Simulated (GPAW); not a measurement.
Records of electronic-structure calculations.

```xyz
3
Lattice="4.140 0.000 0.000 -2.070 3.585 0.000 0.000 0.000 20.799" Properties=species:S:1:pos:R:3 subject="STM contrast on 1T-CaCl2 monolayer" method="GPAW, PAW setups; slab in vacuum (and 1 further level or step)" program="GPAW 26.7.0" settings_of_one_run="mode pw, cutoff 400 eV, PBE, k mesh (9, 9), fermi-dirac smearing, smearing width 0.05 eV, nbands 160, dipole on, probe 6.8 Å, height 3 Å, vac 9 Å, STM (-1.5, 2) V" cost="3 runs, 5.6 min in all on 1 thread of Intel Xeon Platinum 8488C (Sapphire Rapids), shared host (the runs of this entry)" notes="The layer’s cell and atoms come from the relaxation; spin-orbit coupling and temperature are left out." work_function_upper_and_lower_face_fermi_level_placed_in_the_gap_by_the_smearing="5.413 and 5.418 eV" ionisation_energy_from_the_upper_face_highest_filled_level_on_the_mesh="8.16 eV" electron_affinity_from_the_upper_face_lowest_empty_kohn_sham_level_on_the_mesh="2.35 eV" dipole_along_the_normal="4.6e-4 e Å"
Cl    2.070    1.195    9.000
Ca    0.000    0.000   10.399
Cl    0.000    2.390   11.799
```

[Logs are printed without paths, hosts, clocks, repeated set-up lines and the standing remarks that a program may print on its own settings, such as how far it seeks lower states.]

[Hosts, paths, dates, database ids (printed as entryN), source tags and the programs' standing remarks are cut or masked in the printed files.]
